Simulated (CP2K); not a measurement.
# Near-edge X-ray absorption of 4-mercaptopyridine by TDDFT, part 2 of 2

Where do the core excitations of 4-mercaptopyridine lie (C K edge), and which settings decide that?

CP2K 2026.2; core excitations of 4-mercaptopyridine by linear-response TDDFT with core-valence separation.

So far. Step 2 (Geometry): The optimisation converged. Bond lengths (Å): S1–C2 1.761, C2–C3 1.404, C2–C7 1.403, C3–C4 1.394, C4–N5 1.345, N5–C6 1.345, C6–C7 1.396, S–H 1.351, C–H 1.090 to 1.093.

## Step 4: GW2X correction, C K edge

Level of this step: core excitations by linear-response TDDFT with core-valence separation, all-electron GAPW, PBEh(45%), GW2X correction of the core level (CP2K).

Changed: GW2X switched on. The orbitals of the earlier run with this functional and basis are copied in, so most of the SCF is skipped.

run.inp reads:

```
&GLOBAL
  PROJECT mol
  RUN_TYPE ENERGY
  PRINT_LEVEL LOW
  PREFERRED_DIAG_LIBRARY SCALAPACK
&END GLOBAL
&FORCE_EVAL
  &DFT
    BASIS_SET_FILE_NAME EMSL_BASIS_SETS
    POTENTIAL_FILE_NAME POTENTIAL
    AUTO_BASIS RI_XAS MEDIUM
    CHARGE 0
    &MGRID
      CUTOFF 300
      REL_CUTOFF 50
      NGRIDS 5
    &END MGRID
    &QS
      METHOD GAPW
    &END QS
    &POISSON
      PERIODIC NONE
      PSOLVER WAVELET
    &END POISSON
    &SCF
      SCF_GUESS RESTART
      EPS_SCF 1.0E-07
      MAX_SCF 60
    &END SCF
    &XC
      &XC_FUNCTIONAL
        &HYB_GGA_XC_PBEH
          _BETA 0.45
        &END HYB_GGA_XC_PBEH
      &END XC_FUNCTIONAL
      &HF
        FRACTION 0.45
        &MEMORY
          MAX_MEMORY 4800
        &END MEMORY
      &END HF
    &END XC
    &XAS_TDP
      &DONOR_STATES
        DEFINE_EXCITED BY_INDEX
        ATOM_LIST 2 3 4
        STATE_TYPES 1s 1s 1s
        N_SEARCH 11
        LOCALIZE
      &END DONOR_STATES
      TAMM_DANCOFF T
      N_EXCITED 30
      GRID C 150 200
      &KERNEL
        RI_REGION 3
        &XC_FUNCTIONAL
          &HYB_GGA_XC_PBEH
            _BETA 0.45
          &END HYB_GGA_XC_PBEH
        &END XC_FUNCTIONAL
        &EXACT_EXCHANGE
          FRACTION 0.45
        &END EXACT_EXCHANGE
      &END KERNEL
      &GW2X
      &END GW2X
    &END XAS_TDP
    &LOCALIZE
    &END LOCALIZE
  &END DFT
  &SUBSYS
    &CELL
      ABC 14 14 14
      PERIODIC NONE
    &END CELL
    &TOPOLOGY
      &CENTER_COORDINATES
      &END CENTER_COORDINATES
    &END TOPOLOGY
    &COORD
      S     2.513033   -0.799336    0.266220
      C     0.833988   -0.299468    0.087603
      C    -0.159510   -1.291240    0.111599
      C    -1.493569   -0.908672   -0.023551
      N    -1.907388    0.361867   -0.174502
      C    -0.942253    1.298887   -0.196540
      C     0.422602    1.031497   -0.075234
      H     3.049851    0.438187    0.197640
      H     0.098130   -2.342831    0.236130
      H    -2.278215   -1.668749   -0.006553
      H    -1.280009    2.331377   -0.317967
      H     1.143341    1.848481   -0.104844
    &END COORD
    &KIND S
      BASIS_SET aug-cc-pVDZ
      POTENTIAL ALL
    &END KIND
    &KIND C
      BASIS_SET aug-cc-pVDZ
      POTENTIAL ALL
    &END KIND
    &KIND N
      BASIS_SET aug-cc-pVDZ
      POTENTIAL ALL
    &END KIND
    &KIND H
      BASIS_SET aug-cc-pVDZ
      POTENTIAL ALL
    &END KIND
  &END SUBSYS
&END FORCE_EVAL
```

Command:

```
$ OMP_NUM_THREADS=2 cp2k.psmp -i run.inp -o run.out
```

Numbers of over 12 decimals in the logs are rounded to 6 here.

Log:

```text
 [... SCF ...]
 Total energy:                                              -646.126006
 [...]
  # Start of calculations for donor state of type 1s for atom   3 of kind C
    The following localized MO(s) have been associated with the donor state(s)
    based on the overlap with the components of a minimal STO basis:
                                             Spin   MO index     overlap(sum)
                                                1          7          0.97704
    The next best overlap for spin 1 is 0.00000 for MO with index    1
    Mulliken population analysis retricted to the associated MO(s) yields:
                                                  Spin  MO index     charge
                                                     1         7      0.975
    - GW2X correction for donor MO with spin  1 and MO index    7:
                             iteration                convergence (eV)
                                     1                       11.201499
                                     2                        2.245007
                                     3                        0.034174
                                     4                        0.000007
      Final GW2X shift for this donor MO (eV):   5.624618
    Calculations done:
    First singlet XAS excitation energy (eV):                287.161420
    Ionization potentials for XPS (GW2X):                    292.149386
  # Start of calculations for donor state of type 1s for atom   4 of kind C
    The following localized MO(s) have been associated with the donor state(s)
    based on the overlap with the components of a minimal STO basis:
                                             Spin   MO index     overlap(sum)
                                                1          5          0.98449
    The next best overlap for spin 1 is 0.00000 for MO with index    1
    Mulliken population analysis retricted to the associated MO(s) yields:
                                                  Spin  MO index     charge
                                                     1         5      0.984
    - GW2X correction for donor MO with spin  1 and MO index    5:
                             iteration                convergence (eV)
[...]
Final GW2X shift for this donor MO (eV):   5.755412
    Calculations done:
    First singlet XAS excitation energy (eV):                287.462762
    Ionization potentials for XPS (GW2X):                    292.966071
  # Computing the RI 3-center Exchange integrals for batch    2(/   2) of 1 atoms of kind: C
  # Start of calculations for donor state of type 1s for atom   2 of kind C
    The following localized MO(s) have been associated with the donor state(s)
    based on the overlap with the components of a minimal STO basis:
                                             Spin   MO index     overlap(sum)
                                                1          3          0.97778
    The next best overlap for spin 1 is 0.00000 for MO with index    1
    Mulliken population analysis retricted to the associated MO(s) yields:
                                                  Spin  MO index     charge
                                                     1         3      0.976
    - GW2X correction for donor MO with spin  1 and MO index    3:
                             iteration                convergence (eV)
[...]
3                        0.040260
                                     4                        0.000010
      Final GW2X shift for this donor MO (eV):   5.162707
    Calculations done:
    First singlet XAS excitation energy (eV):                287.306650
    Ionization potentials for XPS (GW2X):                    293.021546
  !===========================================================================!
  !     End of TDDFPT driven X-rays absorption spectroscopy calculations      !
  !===========================================================================!
 ENERGY| Total FORCE_EVAL ( QS ) energy [hartree]           -644.238247
```

The job ended after 51 s (2 threads of Arm Neoverse V1, shared host; peak memory 2.7 GiB).

The closing ENERGY line (-644.238 Ha) differs from the SCF total energy (-646.126 Ha); it is printed after the GW2X step and isn't used here.

Against PBEh(45%) in aug-cc-pVDZ, the leading lines move by +5.17 eV (C2, to 287.31), +5.62 eV (C3, to 287.16) and +5.75 eV (C4, to 287.46).

| atom | GW2X shift (eV) | core ionisation energy (eV) | leading line (eV) | term value (eV) |
| --- | --- | --- | --- | --- |
| C2 | 5.16 | 293.02 | 287.31 | 5.71 |
| C3 | 5.62 | 292.15 | 287.16 | 4.99 |
| C4 | 5.76 | 292.97 | 287.46 | 5.51 |

## Step 5: Another basis, C K edge

Changed: basis from aug-cc-pVDZ to aug-pc-1.

run.inp reads:

```
&GLOBAL
  PROJECT mol
  RUN_TYPE ENERGY
  PRINT_LEVEL LOW
  PREFERRED_DIAG_LIBRARY SCALAPACK
&END GLOBAL
&FORCE_EVAL
  &DFT
    BASIS_SET_FILE_NAME EMSL_BASIS_SETS
    POTENTIAL_FILE_NAME POTENTIAL
    AUTO_BASIS RI_XAS MEDIUM
    CHARGE 0
    &MGRID
      CUTOFF 300
      REL_CUTOFF 50
      NGRIDS 5
    &END MGRID
    &QS
      METHOD GAPW
    &END QS
    &POISSON
      PERIODIC NONE
      PSOLVER WAVELET
    &END POISSON
    &SCF
      SCF_GUESS ATOMIC
      EPS_SCF 1.0E-07
      MAX_SCF 60
    &END SCF
    &XC
      &XC_FUNCTIONAL
        &HYB_GGA_XC_PBEH
          _BETA 0.45
        &END HYB_GGA_XC_PBEH
      &END XC_FUNCTIONAL
      &HF
        FRACTION 0.45
        &MEMORY
          MAX_MEMORY 4800
        &END MEMORY
      &END HF
    &END XC
    &XAS_TDP
      &DONOR_STATES
        DEFINE_EXCITED BY_INDEX
        ATOM_LIST 2 3 4
        STATE_TYPES 1s 1s 1s
        N_SEARCH 11
        LOCALIZE
      &END DONOR_STATES
      TAMM_DANCOFF T
      N_EXCITED 30
      GRID C 150 200
      &KERNEL
        RI_REGION 3
        &XC_FUNCTIONAL
          &HYB_GGA_XC_PBEH
            _BETA 0.45
          &END HYB_GGA_XC_PBEH
        &END XC_FUNCTIONAL
        &EXACT_EXCHANGE
          FRACTION 0.45
        &END EXACT_EXCHANGE
      &END KERNEL
    &END XAS_TDP
    &LOCALIZE
    &END LOCALIZE
  &END DFT
  &SUBSYS
    &CELL
      ABC 14 14 14
      PERIODIC NONE
    &END CELL
    &TOPOLOGY
      &CENTER_COORDINATES
      &END CENTER_COORDINATES
    &END TOPOLOGY
    &COORD
      S     2.513033   -0.799336    0.266220
      C     0.833988   -0.299468    0.087603
      C    -0.159510   -1.291240    0.111599
      C    -1.493569   -0.908672   -0.023551
      N    -1.907388    0.361867   -0.174502
      C    -0.942253    1.298887   -0.196540
      C     0.422602    1.031497   -0.075234
      H     3.049851    0.438187    0.197640
      H     0.098130   -2.342831    0.236130
      H    -2.278215   -1.668749   -0.006553
      H    -1.280009    2.331377   -0.317967
      H     1.143341    1.848481   -0.104844
    &END COORD
    &KIND S
      BASIS_SET aug-pc-1
      POTENTIAL ALL
    &END KIND
    &KIND C
      BASIS_SET aug-pc-1
      POTENTIAL ALL
    &END KIND
    &KIND N
      BASIS_SET aug-pc-1
      POTENTIAL ALL
    &END KIND
    &KIND H
      BASIS_SET aug-pc-1
      POTENTIAL ALL
    &END KIND
  &END SUBSYS
&END FORCE_EVAL
```

Log:

```text
 [... SCF ...]
 Total energy:                                              -646.047311
 [...]
  # Start of calculations for donor state of type 1s for atom   3 of kind C
    The following localized MO(s) have been associated with the donor state(s)
    based on the overlap with the components of a minimal STO basis:
                                             Spin   MO index     overlap(sum)
                                                1          7          0.98898
[...]
Mulliken population analysis retricted to the associated MO(s) yields:
                                                  Spin  MO index     charge
                                                     1         3      0.985
    Calculations done:
    First singlet XAS excitation energy (eV):                281.878488
  !===========================================================================!
  !     End of TDDFPT driven X-rays absorption spectroscopy calculations      !
  !===========================================================================!
 ENERGY| Total FORCE_EVAL ( QS ) energy [hartree]           -646.047311
```

Run time: 2 min. Hardware: 2 threads; peak memory 2.6 GiB; 3.5 min of CPU time.

Against PBEh(45%) in aug-cc-pVDZ, the leading lines move by -0.26 eV (C2, to 281.88), -0.24 eV (C3, to 281.30) and -0.26 eV (C4, to 281.45); the strength of C2's goes from 0.0586 to 0.0611.

| atom | energy (eV) | states | strength, one atom |
| --- | --- | --- | --- |
| C2 (bonded to 2 C and S) | 281.88 | 1 | 0.0611 |
|  | 284.34 | 1 | 0.0341 |
|  | 285.69 | 1 | 0.0047 |
|  | 287.34 | 1 | 0.0020 |
| C3 (bonded to 2 C and H) | 281.30 | 1 | 0.0505 |
|  | 284.00 | 1 | 0.0114 |
|  | 284.92 | 1 | 0.0032 |
|  | 285.82 | 1 | 0.0041 |
| C4 (bonded to C, N and H) | 281.45 | 1 | 0.0598 |
|  | 285.03 | 1 | 0.0108 |
|  | 285.71 | 1 | 0.0021 |
|  | 286.51 | 2 | 0.0070 |

## Step 6: A changed run, C K edge

In this try the input is made faulty on purpose, to show what that does.

run.inp reads:

```
&GLOBAL
  PROJECT mol
  RUN_TYPE ENERGY
  PRINT_LEVEL LOW
  PREFERRED_DIAG_LIBRARY SCALAPACK
&END GLOBAL
&FORCE_EVAL
  &DFT
    BASIS_SET_FILE_NAME EMSL_BASIS_SETS
    POTENTIAL_FILE_NAME POTENTIAL
    AUTO_BASIS RI_XAS MEDIUM
    CHARGE 0
    &MGRID
      CUTOFF 300
      REL_CUTOFF 50
      NGRIDS 5
    &END MGRID
    &QS
      METHOD GAPW
    &END QS
    &POISSON
      PERIODIC NONE
      PSOLVER WAVELET
    &END POISSON
    &SCF
      SCF_GUESS ATOMIC
      EPS_SCF 1.0E-07
      MAX_SCF 60
    &END SCF
    &XC
      &XC_FUNCTIONAL
        &HYB_GGA_XC_PBEH
          _BETA 0.45
        &END HYB_GGA_XC_PBEH
      &END XC_FUNCTIONAL
      &HF
        FRACTION 0.45
        &MEMORY
          MAX_MEMORY 4800
        &END MEMORY
      &END HF
    &END XC
    &XAS_TDP
      &DONOR_STATES
        DEFINE_EXCITED BY_INDEX
        ATOM_LIST 2 3 4
        STATE_TYPES 1s 1s 1s
        N_SEARCH 11
        LOCALIZE
      &END DONOR_STATES
      TAMM_DANCOFF T
      N_EXCITED 30
      GRID C 150 200
      &KERNEL
        RI_REGION 3
        &XC_FUNCTIONAL
          &HYB_GGA_XC_PBEH
            _BETA 0.45
          &END HYB_GGA_XC_PBEH
        &END XC_FUNCTIONAL
        &EXACT_EXCHANGE
          FRACTION 0.45
        &END EXACT_EXCHANGE
      &END KERNEL
    &END XAS_TDP
    &LOCALIZE
    &END LOCALIZE
  &END DFT
  &SUBSYS
    &CELL
      ABC 14 14 14
      PERIODIC NONE
    &END CELL
    &TOPOLOGY
      &CENTER_COORDINATES
      &END CENTER_COORDINATES
    &END TOPOLOGY
    &COORD
      S     2.513033   -0.799336    0.266220
      C     0.833988   -0.299468    0.087603
      C    -0.159510   -1.291240    0.111599
      C    -1.493569   -0.908672   -0.023551
      N    -1.907388    0.361867   -0.174502
      C    -0.942253    1.298887   -0.196540
      C     0.422602    1.031497   -0.075234
      H     3.049851    0.438187    0.197640
      H     0.098130   -2.342831    0.236130
      H    -2.278215   -1.668749   -0.006553
      H    -1.280009    2.331377   -0.317967
      H     1.143341    1.848481   -0.104844
    &END COORD
    &KIND S
      BASIS_SET 3-21G*
      POTENTIAL ALL
    &END KIND
    &KIND C
      BASIS_SET 3-21G*
      POTENTIAL ALL
    &END KIND
    &KIND N
      BASIS_SET 3-21G*
      POTENTIAL ALL
    &END KIND
    &KIND H
      BASIS_SET 3-21G*
      POTENTIAL ALL
    &END KIND
  &END SUBSYS
&END FORCE_EVAL
```

Log:

```text
 [... SCF ...]
 Total energy:                                              -642.767238
 [...]
  # Start of calculations for donor state of type 1s for atom   3 of kind C
    The following localized MO(s) have been associated with the donor state(s)
    based on the overlap with the components of a minimal STO basis:
                                             Spin   MO index     overlap(sum)
                                                1          7          0.98939
[...]
Mulliken population analysis retricted to the associated MO(s) yields:
                                                  Spin  MO index     charge
                                                     1         3      0.991
    Calculations done:
    First singlet XAS excitation energy (eV):                280.917022
  !===========================================================================!
  !     End of TDDFPT driven X-rays absorption spectroscopy calculations      !
  !===========================================================================!
 ENERGY| Total FORCE_EVAL ( QS ) energy [hartree]           -642.767238
```

Run time: 47 s. Hardware: 2 threads; peak memory 1.6 GiB.

The input has a fault: the basis is far too small. Against PBEh(45%) in aug-cc-pVDZ, the leading lines move by -1.22 eV (C2, to 280.92), -1.34 eV (C3, to 280.20) and -1.29 eV (C4, to 280.42); the strength of C2's goes from 0.0586 to 0.0556. The next line of C2 over the strength cut lies 2.40 eV higher, against 2.49.

| atom | energy (eV) | states | strength, one atom |
| --- | --- | --- | --- |
| C2 (bonded to 2 C and S) | 280.92 | 1 | 0.0556 |
|  | 283.32 | 1 | 0.0317 |
|  | 285.53 | 1 | 0.0082 |
|  | 288.11 | 1 | 0.0072 |
| C3 (bonded to 2 C and H) | 280.20 | 1 | 0.0475 |
|  | 283.54 | 1 | 0.0077 |
|  | 285.13 | 1 | 0.0120 |
|  | 286.04 | 1 | 0.0126 |
| C4 (bonded to C, N and H) | 280.42 | 1 | 0.0539 |
|  | 285.01 | 1 | 0.0032 |
|  | 285.89 | 1 | 0.0209 |
|  | 286.92 | 1 | 0.0186 |

## Step 7: The C K edge level by level

| level | exact exchange (%) | C2 (eV) | C3 (eV) | C4 (eV) |
| --- | --- | --- | --- | --- |
| PBEh(45%) | 45 | 282.14 | 281.54 | 281.71 |
| PBEh(45%) + GW2X | 45 | 287.31 | 287.16 | 287.46 |

Leading lines.

## Step 8: Outcome

* C 1s ionisation energy, PBEh(45%) + GW2X: C2 293.02, C3 292.15 and C4 292.97 eV
* C K edge, leading lines, PBEh(45%) + GW2X: C2 287.31 eV, C3 287.16 eV and C4 287.46 eV

What this shows: At PBEh(45%) + GW2X the leading lines run from C3 (bonded to 2 C and H) to C4 (bonded to C, N and H) over 0.30 eV. Not shown: PBE at the C K edge, which gave a spurious low root or one that runs against the share of exact exchange. Lines are vertical, at one geometry, with no vibrational structure. GW2X ionisation energies and lines can be off by 1 to 2 eV either way, and a good line position may hide errors that cancel. Atoms with the same bonds but other surroundings in this conformer are left out. These values hold no scalar relativity, about 0.1 eV for C 1s. Rydberg lines, and the discretised continuum above threshold, depend on the basis and the box.

[Banner, clock and machine lines of the logs are left out without a mark of their own.]

[Logs are printed without paths, hosts, clocks, repeated set-up lines and the standing remarks that a program may print on its own settings, such as how far it seeks lower states.]

[Hosts, paths, dates, database ids (printed as entryN), source tags and the programs' standing remarks are cut or masked in the printed files.]
